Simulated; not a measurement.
# The stack of Ga2Se2 under honeycomb SnS, shifted by a third of the diagonal under a gate, part 2 of 4

Wanted: Fermi level and gate voltage of the stack of Ga2Se2 under honeycomb SnS, shifted by a third of the diagonal as it is charged.

Plane-wave DFT, PBE-D3(BJ), built-in PAW.

So far. Step 2 (Relaxation): The lattice constant a goes from 3.786 to 3.761 Å.

### Step 3. Gated layer, added electrons 0, start network

The slab is cut off from its images along the normal. A charged sheet stands for each gate, the layer takes the opposite charge, and a barrier ahead of the sheet keeps electrons from leaking to it. The uncharged case sets the zero; a dense mesh is needed because few carriers fill a small part of the zone.

The cell differs from the one that the last finished run ended in (c 49.179 → 48.397 Å).

input.yaml

```yaml
crystal:
  lattice:
    - [3.7605375886, 0.0, 0.0]
    - [-1.8802687943, 3.2567210836, 0.0]
    - [0.0, 0.0, 48.3967818349]
  atoms:
    - { symbol: Se, position: [0.3333333333, 0.6666666667, 0.403952479] }
    - { symbol: Ga, position: [0.0, 0.0, 0.4284486557] }
    - { symbol: Ga, position: [0.0, 0.0, 0.4789628453] }
    - { symbol: Se, position: [0.3333333333, 0.6666666667, 0.5033961673] }
    - { symbol: S, position: [0.0, 0.0, 0.5660396411] }
    - { symbol: Sn, position: [0.6666666667, 0.3333333333, 0.596047521] }
  periodic: [true, true, false]
  symmetry: { detect: true }
kpoints:
  mp_grid: { grid: [54, 54, 1] }
  band_path:
    path: [[0, 0, 0], [0.5, 0, 0], [0.33333333, 0.33333333, 0], [0, 0, 0]]
    npoints: 16
hamiltonian:
  xc: pbe
  dispersion: d3bj
scf:
  occupations: { method: fermi_dirac, width: 0.05 }
  convergence: { dr2_threshold: 1.0e-10 }
output:
  forces: true
  eigenvalues: true
  dos: { projected: true, e_range: [-3, 3], de: 0.01 }
  write_potential: true
  write_density: true
  volumetric_format: npy
  elf: true
external_charges:
  - { charge: 0, barrier: 10, axis: 3, height: 31.347, sigma: 0.25 }
```

The run is started by

```bash
> dft run input.yaml --threads 4 --pin off --max-ram 12288MiB --backend cpu --events-out ev --progress --plain --runs-dir out
```

Numbers of over 12 decimals in the logs are rounded to 6 here.

The program printed:

```text
[...]
Crystal: 6 atoms, lattice volume = 592.716 Å³
Basis set: ecut = 420 eV, 11621 PW (Γ), exchange–correlation on 54×54×648 points (8 copies of the dense FFT grid, shifted against one another)
Bands: 47, of which v1, the nominal top of the filled ones, is band 39 counted from 1 (38 counted from 0)
Symmetry: 6 space group operations
[...]
k-points: 271 of 2916 (time reversal used)
[...]
SCF iter   1: F=—  HF=-25434.819077 eV  |F-HF|=—  |Δ(HF+E_count)|=         —  Δρ=1.17e-3  dr2=4.79e-2  ethr=1.77e-3  ⟨swp⟩=15.6  Hψ=77631  notcnv=0  defer=45
[...]
SCF iter  14: F=-25434.806935 eV  HF=-25434.806935 eV  |F-HF|=3.78e-10  |Δ(HF+E_count)|=  4.87e-10  Δρ=6.94e-8  dr2=2.86e-11  ethr=1.00e-12  ⟨swp⟩=20.7  Hψ=104597  notcnv=0
SCF 1 converged in 14 iterations: F = -25434.806935 eV  dr2 = 2.86e-11
[...]
NSCF: frozen V_eff on 49 k-points
[...]
SCF converged after 14 iterations
Free energy (F): -25434.806935 eV
[...]
Internal energy: -25434.806934 eV  (E = F + TS)
E sigma→0 (E₀):  -25434.806935 eV
Entropy (-TS):   -0.000001 eV (-0.000 meV/atom)
Fermi energy:    -4.131944 eV
[...]
--- Forces (eV/Å), atoms and charges each counted from 1 ---
  atom   1  Se     0.00000000    -0.00000000    -0.00003799
  atom   2  Ga     0.00000000     0.00000000     0.00181097
  atom   3  Ga     0.00000000     0.00000000    -0.00226272
  atom   4  Se     0.00000000    -0.00000000     0.00028353
  atom   5  S     -0.00000000    -0.00000000    -0.01186897
  atom   6  Sn    -0.00000000     0.00000000    -0.29812422
  external charge   1     0.00000000     0.00000000     0.31020074
  max |Σ_I F_I| component, the external charges' with the atoms': 1.35e-6 eV/Å
--- Band table (eV; the first three rows and the last of 271) ---
  k-point 0: bands = [... 35 lower, -5.4992, -5.3707, -5.3707, -4.8184, -2.9956, -2.6128, -1.9160, -0.3909, ... 4 higher]
  k-point 1: bands = [... 35 lower, -5.5054, -5.4029, -5.3762, -4.8132, -2.9698, -2.5925, -1.8882, -0.4097, ... 4 higher]
  k-point 2: bands = [... 35 lower, -5.5237, -5.4869, -5.3923, -4.8017, -2.8973, -2.5339, -1.8091, -0.4640, ... 4 higher]
  k-point 270: bands = [... 35 lower, -7.0882, -6.4847, -6.4022, -6.1807, -3.2422, -2.4173, -1.8614, -1.2759, ... 4 higher]
```

It took 5.2 min on 4 threads of Arm Neoverse V2, shared host; peak memory 4.5 GiB.

This step gave:

```
gap along the path                                                                  : 1.259 eV
smallest direct gap along the path                                                  : 1.823 eV
gap, the smaller of path and mesh                                                   : 1.258 eV
potential beyond the upper barrier and gate, less the barrier, from the Fermi level : 3.283 eV
```

Running mean over a fixed 2.5 Å (it still follows the layers) of the planar mean; beyond a gate it holds the 10 eV model barrier. The electron's electrostatic potential energy less the Fermi level by z:

| z (Å) | electron's electrostatic potential energy less the Fermi level (eV) |
| --- | --- |
| 4 | 4.98 |
| 5 | 4.98 |
| 6 | 4.98 |
| 7 | 4.98 |
| 8 | 4.98 |
| 9 | 4.98 |
| 10 | 4.98 |
| 11 | 4.98 |
| 12 | 4.98 |
| 13 | 4.98 |
| 14 | 4.98 |
| 15 | 4.98 |
| 16 | 4.97 |
| 17 | 4.85 |
| 18 | 3.10 |
| 19 | -0.768 |
| 20 | -4.07 |
| 21 | -2.78 |
| 22 | -1.54 |
| 23 | -2.98 |
| 24 | -3.96 |
| 25 | -0.529 |
| 26 | 1.10 |
| 27 | -1.66 |
| 28 | -4.21 |
| 29 | -2.87 |
| 30 | 0.547 |
| 31 | 6.30 |
| 32 | 10.8 |
| 33 | 13.3 |
| 34 | 13.3 |
| 35 | 13.3 |
| 36 | 13.3 |
| 37 | 13.3 |
| 38 | 13.3 |
| 39 | 13.3 |
| 40 | 13.3 |
| 41 | 13.3 |
| 42 | 13.3 |
| 43 | 13.3 |
| 44 | 13.3 |

The density of states has structure finer than the step of the table below, so its rows give means over 0.1 eV, whole bins alone (the curve runs from -3 to 2.59 eV). Peaks (eV: height): -2.85: 10.3, -2.55: 8.01, -2.16: 6.82, -1.93: 7.93, -1.59: 14.0, 1.99: 6.15, 2.31: 6.79.

Density of states against energy, zero at the Fermi level of the run, which the smearing sets inside the gap; means over each step:

energy (eV), density of states (states/eV a cell) and a bar:
```
     -2.9        5.0 ################
     -2.8        7.8 ########################
     -2.7        5.1 ################
     -2.6        4.8 ###############
     -2.5        7.0 ######################
     -2.4        5.6 ##################
     -2.3        4.1 #############
     -2.2        5.0 ################
     -2.1        4.6 ##############
     -2.0        5.3 #################
     -1.9        6.0 ###################
     -1.8        4.4 ##############
     -1.7        4.3 ##############
     -1.6        9.6 ##############################
     -1.5        2.7 #########
     -1.4        2.1 #######
     -1.3        1.5 #####
     -1.2        1.0 ###
     -1.1        0.9 ###
     -1.0        0.9 ###
     -0.9        1.0 ###
     -0.8        1.1 ####
     -0.7        2.2 #######
     -0.6        0.3 #
     -0.5        0.0 
     -0.4        0.0 
     -0.3        0.0 
     -0.2        0.0 
     -0.1        0.0 
      0.0        0.0 
      0.1        0.0 
      0.2        0.0 
      0.3        0.0 
      0.4        0.0 
      0.5        0.0 
      0.6        0.6 ##
      0.7        1.3 ####
      0.8        1.4 ####
      0.9        2.3 #######
      1.0        3.2 ##########
      1.1        1.8 ######
      1.2        1.5 #####
      1.3        1.3 ####
      1.4        1.2 ####
      1.5        1.8 ######
      1.6        2.5 ########
      1.7        3.3 ##########
      1.8        4.0 #############
      1.9        4.5 ##############
      2.0        4.6 ##############
      2.1        3.3 ##########
      2.2        3.1 ##########
      2.3        5.1 ################
      2.4        4.1 #############
      2.5        3.2 ##########
```

Projected DOS per atom over height of the atomic layer and energy from the Fermi level. Layers: Se Ga Ga Se S Sn from below.

Ten even steps from '_' (0.00 states/eV) to '@' (1.76 states/eV), each cell a mean:
```
--++++--__..
--++++--__..
--++++--..--
::----::..==
________..==
________::++
________==##
________::--
____________
____________
____________
____________
..____..____
..____::____
..____..____
--....--____
++..::++@@**
==::::++####
%%----++----
@@::::@@==..
@@::::@@++..
@@::::@@++::
```
Columns: height of the atomic layer (Å) from 19.6 to 28.8 (not evenly spaced); rows upwards: energy from the Fermi level (eV) from -2.98 to 2.57.

Electronic bands along the path, in eV, zero at the Fermi level of the run, which the smearing sets inside the gap:

| point | band 36 | band 37 | band 38 | band 39 | band 40 | band 41 | band 42 | band 43 |
| --- | --- | --- | --- | --- | --- | --- | --- | --- |
| Γ | -1.37 | -1.24 | -1.24 | -0.69 | 1.14 | 1.52 | 2.22 | 3.74 |
| halfway | -2.12 | -1.92 | -1.60 | -0.98 | 1.36 | 2.03 | 2.29 | 3.14 |
| M | -2.69 | -2.45 | -2.22 | -1.97 | 0.61 | 1.44 | 1.59 | 2.69 |
| halfway | -3.17 | -2.47 | -2.17 | -1.94 | 0.95 | 1.99 | 2.20 | 2.96 |
| K | -2.96 | -2.35 | -2.27 | -2.05 | 0.89 | 1.71 | 2.27 | 2.86 |
| halfway | -2.80 | -2.54 | -1.57 | -1.07 | 1.67 | 2.62 | 2.71 | 3.23 |
| Γ | -1.37 | -1.24 | -1.24 | -0.69 | 1.14 | 1.52 | 2.22 | 3.74 |

Force by atom:

| atom | x (eV/Å) | y (eV/Å) | z (eV/Å) | size |
| --- | --- | --- | --- | --- |
| Se1 | 0.000 | 0.000 | 0.000 | 0.000 |
| Ga2 | 0.000 | 0.000 | 0.002 | 0.002 |
| Ga3 | 0.000 | 0.000 | -0.002 | 0.002 |
| Se4 | 0.000 | 0.000 | 0.000 | 0.000 |
| S5 | 0.000 | 0.000 | -0.012 | 0.012 |
| Sn6 | 0.000 | 0.000 | -0.298 | 0.298 |

ELF in the ca plane at fractional y = 1.000, with atoms of Ga and S within 0.2 Å of it. It is the smooth field of the valence electrons, not physical close to the nuclei.

Ten even steps from '0' (0.00) to '9' (0.91), each cell a mean:
```
20014752001221004997248741000000000000000000
22224753222332001799888632111000000000000000
43234543234554300378886433443200000000000000
65321112246777520023443234576520000000000000
65310001246777740000112234578631000000000000
65311001246777630011222234577631000000000000
64323332335666410146765333555310000000000000
32234653223443101589998532222100000000000000
21124752112221003898678731100000000000000000
10113741111210004996027741000000000000000000
```
Columns run along c (16.0 Å, from fractional 0.42 to 0.75 of the cell), rows up along a (3.8 Å). Atoms in or near the plane, at fractional coordinates: Ga at (0.43, 0.00), Ga at (0.48, 0.00), S at (0.57, 0.00).

Electrostatic potential energy in the ca plane at fractional y = 1.000, with atoms of Ga and S within 0.2 Å of it. With pseudopotentials it is smooth inside the atoms' cores, unlike the true potential.

Values in eV, 6 rows by 16 columns, each cell a mean:
```
-25 -19 -16 -26  -7   0  -9 -27 -11  -2  -1   5   9   9   9   9
-10  -7  -5 -11  -4  -1  -2  -9  -6  -5  -1   5   9   9   9   9
 -4  -2  -1  -3  -7  -1   0  -2 -10  -8  -2   5   9   9   9   9
 -4  -2  -2  -4  -6  -1   0  -3  -9  -7  -2   5   9   9   9   9
-16 -11  -9 -17  -4   0  -3 -17  -7  -4  -1   5   9   9   9   9
-26 -21 -18 -27  -8   0 -11 -28 -12  -2  -1   5   9   9   9   9
```
Columns run along c (16.0 Å, from fractional 0.42 to 0.75 of the cell; values clipped at the 3rd and 97th percentile), rows up along a (3.8 Å). Atoms in or near the plane, at fractional coordinates: Ga at (0.43, 0.00), Ga at (0.48, 0.00), S at (0.57, 0.00).

Valence density in the ca plane at fractional y = 1.000, with atoms of Ga and S within 0.2 Å of it. It is the smooth field of the valence electrons, not physical close to the nuclei.

Ten steps, logarithmic in the rise over the least value, from '0' (0 e/Å³) to '9' (36 e/Å³), each cell a mean:
```
00000137862114784100000122222100000000000000
00000113321112332100000012222100000000000000
00000111110000111110000001111100000000000000
00001111000000001111000000000111000000000000
00011110000000001111000000000111000000000000
00001110000000001111000000000111000000000000
00001111000000011110000000111110000000000000
00000112211001221100000012221100000000000000
00000125642113563100000122222100000000000000
00000138972125995100000122122100000000000000
```
Columns run along c (16.0 Å, from fractional 0.37 to 0.70 of the cell), rows up along a (3.8 Å). Atoms in or near the plane, at fractional coordinates: Ga at (0.43, 0.00), Ga at (0.48, 0.00), S at (0.57, 0.00).

The gap, the smaller of path and mesh, is 1.258 eV.

### Step 4. Gated layer, added electrons -1×10¹³ per cm², start atoms

input.yaml, the sections that differ from step 3:

```yaml
total_charge: 0.012247
kpoints:
  mp_grid: { grid: [54, 54, 1] }
output:
  forces: true
  eigenvalues: true
  write_potential: true
  write_density: true
  volumetric_format: npy
external_charges:
  - { charge: 0, barrier: 10, axis: 3, height: 31.347, sigma: 0.25 }
  - { charge: -0.012247, axis: 3, height: 32.847, sigma: 0.33 }
# crystal, hamiltonian, scf: as in step 3
```

The program printed:

```text
[...]
Crystal: 6 atoms, lattice volume = 592.716 Å³
Basis set: ecut = 420 eV, 11621 PW (Γ), exchange–correlation on 54×54×648 points (8 copies of the dense FFT grid, shifted against one another)
Bands: 47, of which v1, the nominal top of the filled ones, is band 39 counted from 1 (38 counted from 0)
Symmetry: 6 space group operations
[...]
k-points: 271 of 2916 (time reversal used)
[...]
SCF iter   1: F=—  HF=-25435.443442 eV  |F-HF|=—  |Δ(HF+E_count)|=         —  Δρ=1.73e-2  dr2=3.50e0  ethr=3.10e-3  ⟨swp⟩=16.9  Hψ=78557  notcnv=0  defer=1
[...]
SCF iter  15: F=-25434.757410 eV  HF=-25434.757410 eV  |F-HF|=4.58e-10  |Δ(HF+E_count)|=  2.95e-10  Δρ=3.70e-8  dr2=1.04e-11  ethr=1.00e-12  ⟨swp⟩=22.7  Hψ=108238  notcnv=0
SCF 1 converged in 15 iterations: F = -25434.757410 eV  dr2 = 1.04e-11
[...]
SCF converged after 15 iterations
Free energy (F): -25434.757410 eV
[...]
Internal energy: -25434.754960 eV  (E = F + TS)
E sigma→0 (E₀):  -25434.756185 eV
Entropy (-TS):   -0.002450 eV (-0.408 meV/atom)
Fermi energy:    -4.938701 eV
[...]
--- Forces (eV/Å), atoms and charges each counted from 1 ---
  atom   1  Se     0.00000000    -0.00000000     0.00143313
  atom   2  Ga     0.00000000     0.00000000    -0.00101504
  atom   3  Ga     0.00000000     0.00000000     0.02186752
  atom   4  Se     0.00000000    -0.00000000    -0.01938633
  atom   5  S     -0.00000000    -0.00000000    -0.03882000
  atom   6  Sn    -0.00000000     0.00000000    -0.26011396
  external charge   1     0.00000000     0.00000000     0.29714803
  external charge   2     0.00000000     0.00000000    -0.00111251
  max |Σ_I F_I| component, the external charges' with the atoms': 8.34e-7 eV/Å
--- Band table (eV; the first three rows and the last of 271) ---
  k-point 0: bands = [... 35 lower, -5.8052, -5.6814, -5.6814, -5.0956, -3.2166, -2.8518, -2.2218, -0.5602, ... 4 higher]
  k-point 1: bands = [... 35 lower, -5.8114, -5.7120, -5.6868, -5.0907, -3.1891, -2.8333, -2.1942, -0.5785, ... 4 higher]
  k-point 2: bands = [... 35 lower, -5.8297, -5.7886, -5.7029, -5.0797, -3.1115, -2.7800, -2.1152, -0.6315, ... 4 higher]
  k-point 270: bands = [... 35 lower, -7.3928, -6.7889, -6.7076, -6.3364, -3.3998, -2.7234, -2.0989, -1.4920, ... 4 higher]
```

The job ended after 5.4 min (4 threads; peak memory 4.5 GiB; 22 min of CPU time).

This step gave:

```
energy at zero smearing                                                             : -25434.7562 eV
potential beyond the upper barrier and gate, less the barrier, from the Fermi level : 4.414 eV
```

Force by atom:

| atom | x (eV/Å) | y (eV/Å) | z (eV/Å) | size |
| --- | --- | --- | --- | --- |
| Se1 | 0.000 | 0.000 | 0.001 | 0.001 |
| Ga2 | 0.000 | 0.000 | -0.001 | 0.001 |
| Ga3 | 0.000 | 0.000 | 0.022 | 0.022 |
| Se4 | 0.000 | 0.000 | -0.019 | 0.019 |
| S5 | 0.000 | 0.000 | -0.039 | 0.039 |
| Sn6 | 0.000 | 0.000 | -0.260 | 0.260 |

Against the uncharged case this takes -1.13 V.

### Step 5. Gated layer, added electrons -2×10¹³ per cm², start atoms

input.yaml, as its differences from that of step 4:

```diff
@@ -14,3 +14,3 @@
   symmetry: { detect: true }
-total_charge: 0.012247
+total_charge: 0.024494
 kpoints:
@@ -31,2 +31,2 @@
   - { charge: 0, barrier: 10, axis: 3, height: 31.347, sigma: 0.25 }
-  - { charge: -0.012247, axis: 3, height: 32.847, sigma: 0.33 }
+  - { charge: -0.024494, axis: 3, height: 32.847, sigma: 0.33 }
```

The program printed:

```text
[...]
Crystal: 6 atoms, lattice volume = 592.716 Å³
Basis set: ecut = 420 eV, 11621 PW (Γ), exchange–correlation on 54×54×648 points (8 copies of the dense FFT grid, shifted against one another)
Bands: 47, of which v1, the nominal top of the filled ones, is band 39 counted from 1 (38 counted from 0)
Symmetry: 6 space group operations
[...]
k-points: 271 of 2916 (time reversal used)
[...]
--- Band table (eV; the first three rows and the last of 271) ---
  k-point 0: bands = [... 35 lower, -6.1087, -5.9854, -5.9854, -5.3670, -3.4643, -3.0672, -2.5232, -0.7808, ... 4 higher]
  k-point 1: bands = [... 35 lower, -6.1149, -6.0139, -5.9907, -5.3622, -3.4360, -3.0497, -2.4956, -0.8001, ... 4 higher]
  k-point 2: bands = [... 35 lower, -6.1332, -6.0814, -6.0067, -5.3514, -3.3558, -2.9993, -2.4167, -0.8549, ... 4 higher]
  k-point 270: bands = [... 35 lower, -7.6938, -7.0880, -7.0082, -6.4996, -3.5650, -3.0254, -2.3546, -1.6934, ... 4 higher]
[key lines of the parts left out:]
SCF converged after 15 iterations
Free energy (F): -25434.700065 eV
Fermi energy:    -5.250908 eV
```

Wall time 5.4 min (4 threads); peak memory 4.5 GiB.

Against the uncharged case this takes -1.76 V.

### Step 6. Gated layer, added electrons -4×10¹³ per cm², start atoms

input.yaml, as its differences from that of step 5:

```diff
@@ -14,3 +14,3 @@
   symmetry: { detect: true }
-total_charge: 0.024494
+total_charge: 0.048988
 kpoints:
@@ -31,2 +31,2 @@
   - { charge: 0, barrier: 10, axis: 3, height: 31.347, sigma: 0.25 }
-  - { charge: -0.024494, axis: 3, height: 32.847, sigma: 0.33 }
+  - { charge: -0.048988, axis: 3, height: 32.847, sigma: 0.33 }
```

The program printed:

```text
[...]
Crystal: 6 atoms, lattice volume = 592.716 Å³
Basis set: ecut = 420 eV, 11621 PW (Γ), exchange–correlation on 54×54×648 points (8 copies of the dense FFT grid, shifted against one another)
Bands: 47, of which v1, the nominal top of the filled ones, is band 39 counted from 1 (38 counted from 0)
Symmetry: 6 space group operations
[...]
k-points: 271 of 2916 (time reversal used)
[...]
--- Band table (eV; the first three rows and the last of 271) ---
  k-point 0: bands = [... 35 lower, -6.7012, -6.5708, -6.5708, -5.8917, -3.9976, -3.4704, -3.1078, -1.3609, ... 4 higher]
  k-point 1: bands = [... 35 lower, -6.7073, -6.5946, -6.5761, -5.8869, -3.9694, -3.4530, -3.0804, -1.3818, ... 4 higher]
  k-point 2: bands = [... 35 lower, -6.7255, -6.6400, -6.5920, -5.8761, -3.8894, -3.4030, -3.0021, -1.4401, ... 4 higher]
  k-point 270: bands = [... 35 lower, -8.2798, -7.6666, -7.5915, -6.8537, -3.9223, -3.6124, -2.8907, -2.0830, ... 4 higher]
[key lines of the parts left out:]
SCF converged after 14 iterations
Free energy (F): -25434.564334 eV
Fermi energy:    -5.818746 eV
```

Elapsed: 5.1 min, on 4 threads; peak memory 4.5 GiB.

Against the uncharged case this takes -2.94 V.

### Step 7. Gated layer, added electrons -7×10¹³ per cm², start atoms

input.yaml, as its differences from that of step 6:

```diff
@@ -14,3 +14,3 @@
   symmetry: { detect: true }
-total_charge: 0.048988
+total_charge: 0.085729
 kpoints:
@@ -31,2 +31,2 @@
   - { charge: 0, barrier: 10, axis: 3, height: 31.347, sigma: 0.25 }
-  - { charge: -0.048988, axis: 3, height: 32.847, sigma: 0.33 }
+  - { charge: -0.085729, axis: 3, height: 32.847, sigma: 0.33 }
```

The program printed:

```text
[...]
Crystal: 6 atoms, lattice volume = 592.716 Å³
Basis set: ecut = 420 eV, 11621 PW (Γ), exchange–correlation on 54×54×648 points (8 copies of the dense FFT grid, shifted against one another)
Bands: 47, of which v1, the nominal top of the filled ones, is band 39 counted from 1 (38 counted from 0)
Symmetry: 6 space group operations
[...]
k-points: 271 of 2916 (time reversal used)
[...]
--- Band table (eV; the first three rows and the last of 271) ---
  k-point 0: bands = [... 35 lower, -7.5471, -7.4035, -7.4035, -6.6494, -4.8053, -4.0943, -3.9427, -2.2042, ... 4 higher]
  k-point 1: bands = [... 35 lower, -7.5531, -7.4183, -7.4088, -6.6443, -4.7778, -4.0761, -3.9159, -2.2253, ... 4 higher]
  k-point 2: bands = [... 35 lower, -7.5709, -7.4290, -7.4244, -6.6327, -4.7001, -4.0242, -3.8389, -2.2842, ... 4 higher]
  k-point 270: bands = [... 35 lower, -9.1192, -8.4921, -8.4266, -7.4503, -4.5221, -4.4524, -3.6992, -2.6888, ... 4 higher]
[key lines of the parts left out:]
SCF converged after 15 iterations
Free energy (F): -25434.311726 eV
Fermi energy:    -6.608704 eV
```

Run time: 5.4 min. Hardware: 4 threads; peak memory 4.5 GiB.

Against the uncharged case this takes -4.60 V.

(Continued in part 3 of 4.)

[Logs are printed without paths, hosts, clocks, repeated set-up lines and the standing remarks that a program may print on its own settings, such as how far it seeks lower states.]

[Hosts, paths, dates, database ids (printed as entryN), source tags and the programs' standing remarks are cut or masked in the printed files.]

[Maps of the electrostatic potential energy from the program leave out the sawtooth potential of an applied field or a dipole correction, so their vacuum need not be flat; planar profiles and work functions include it.]
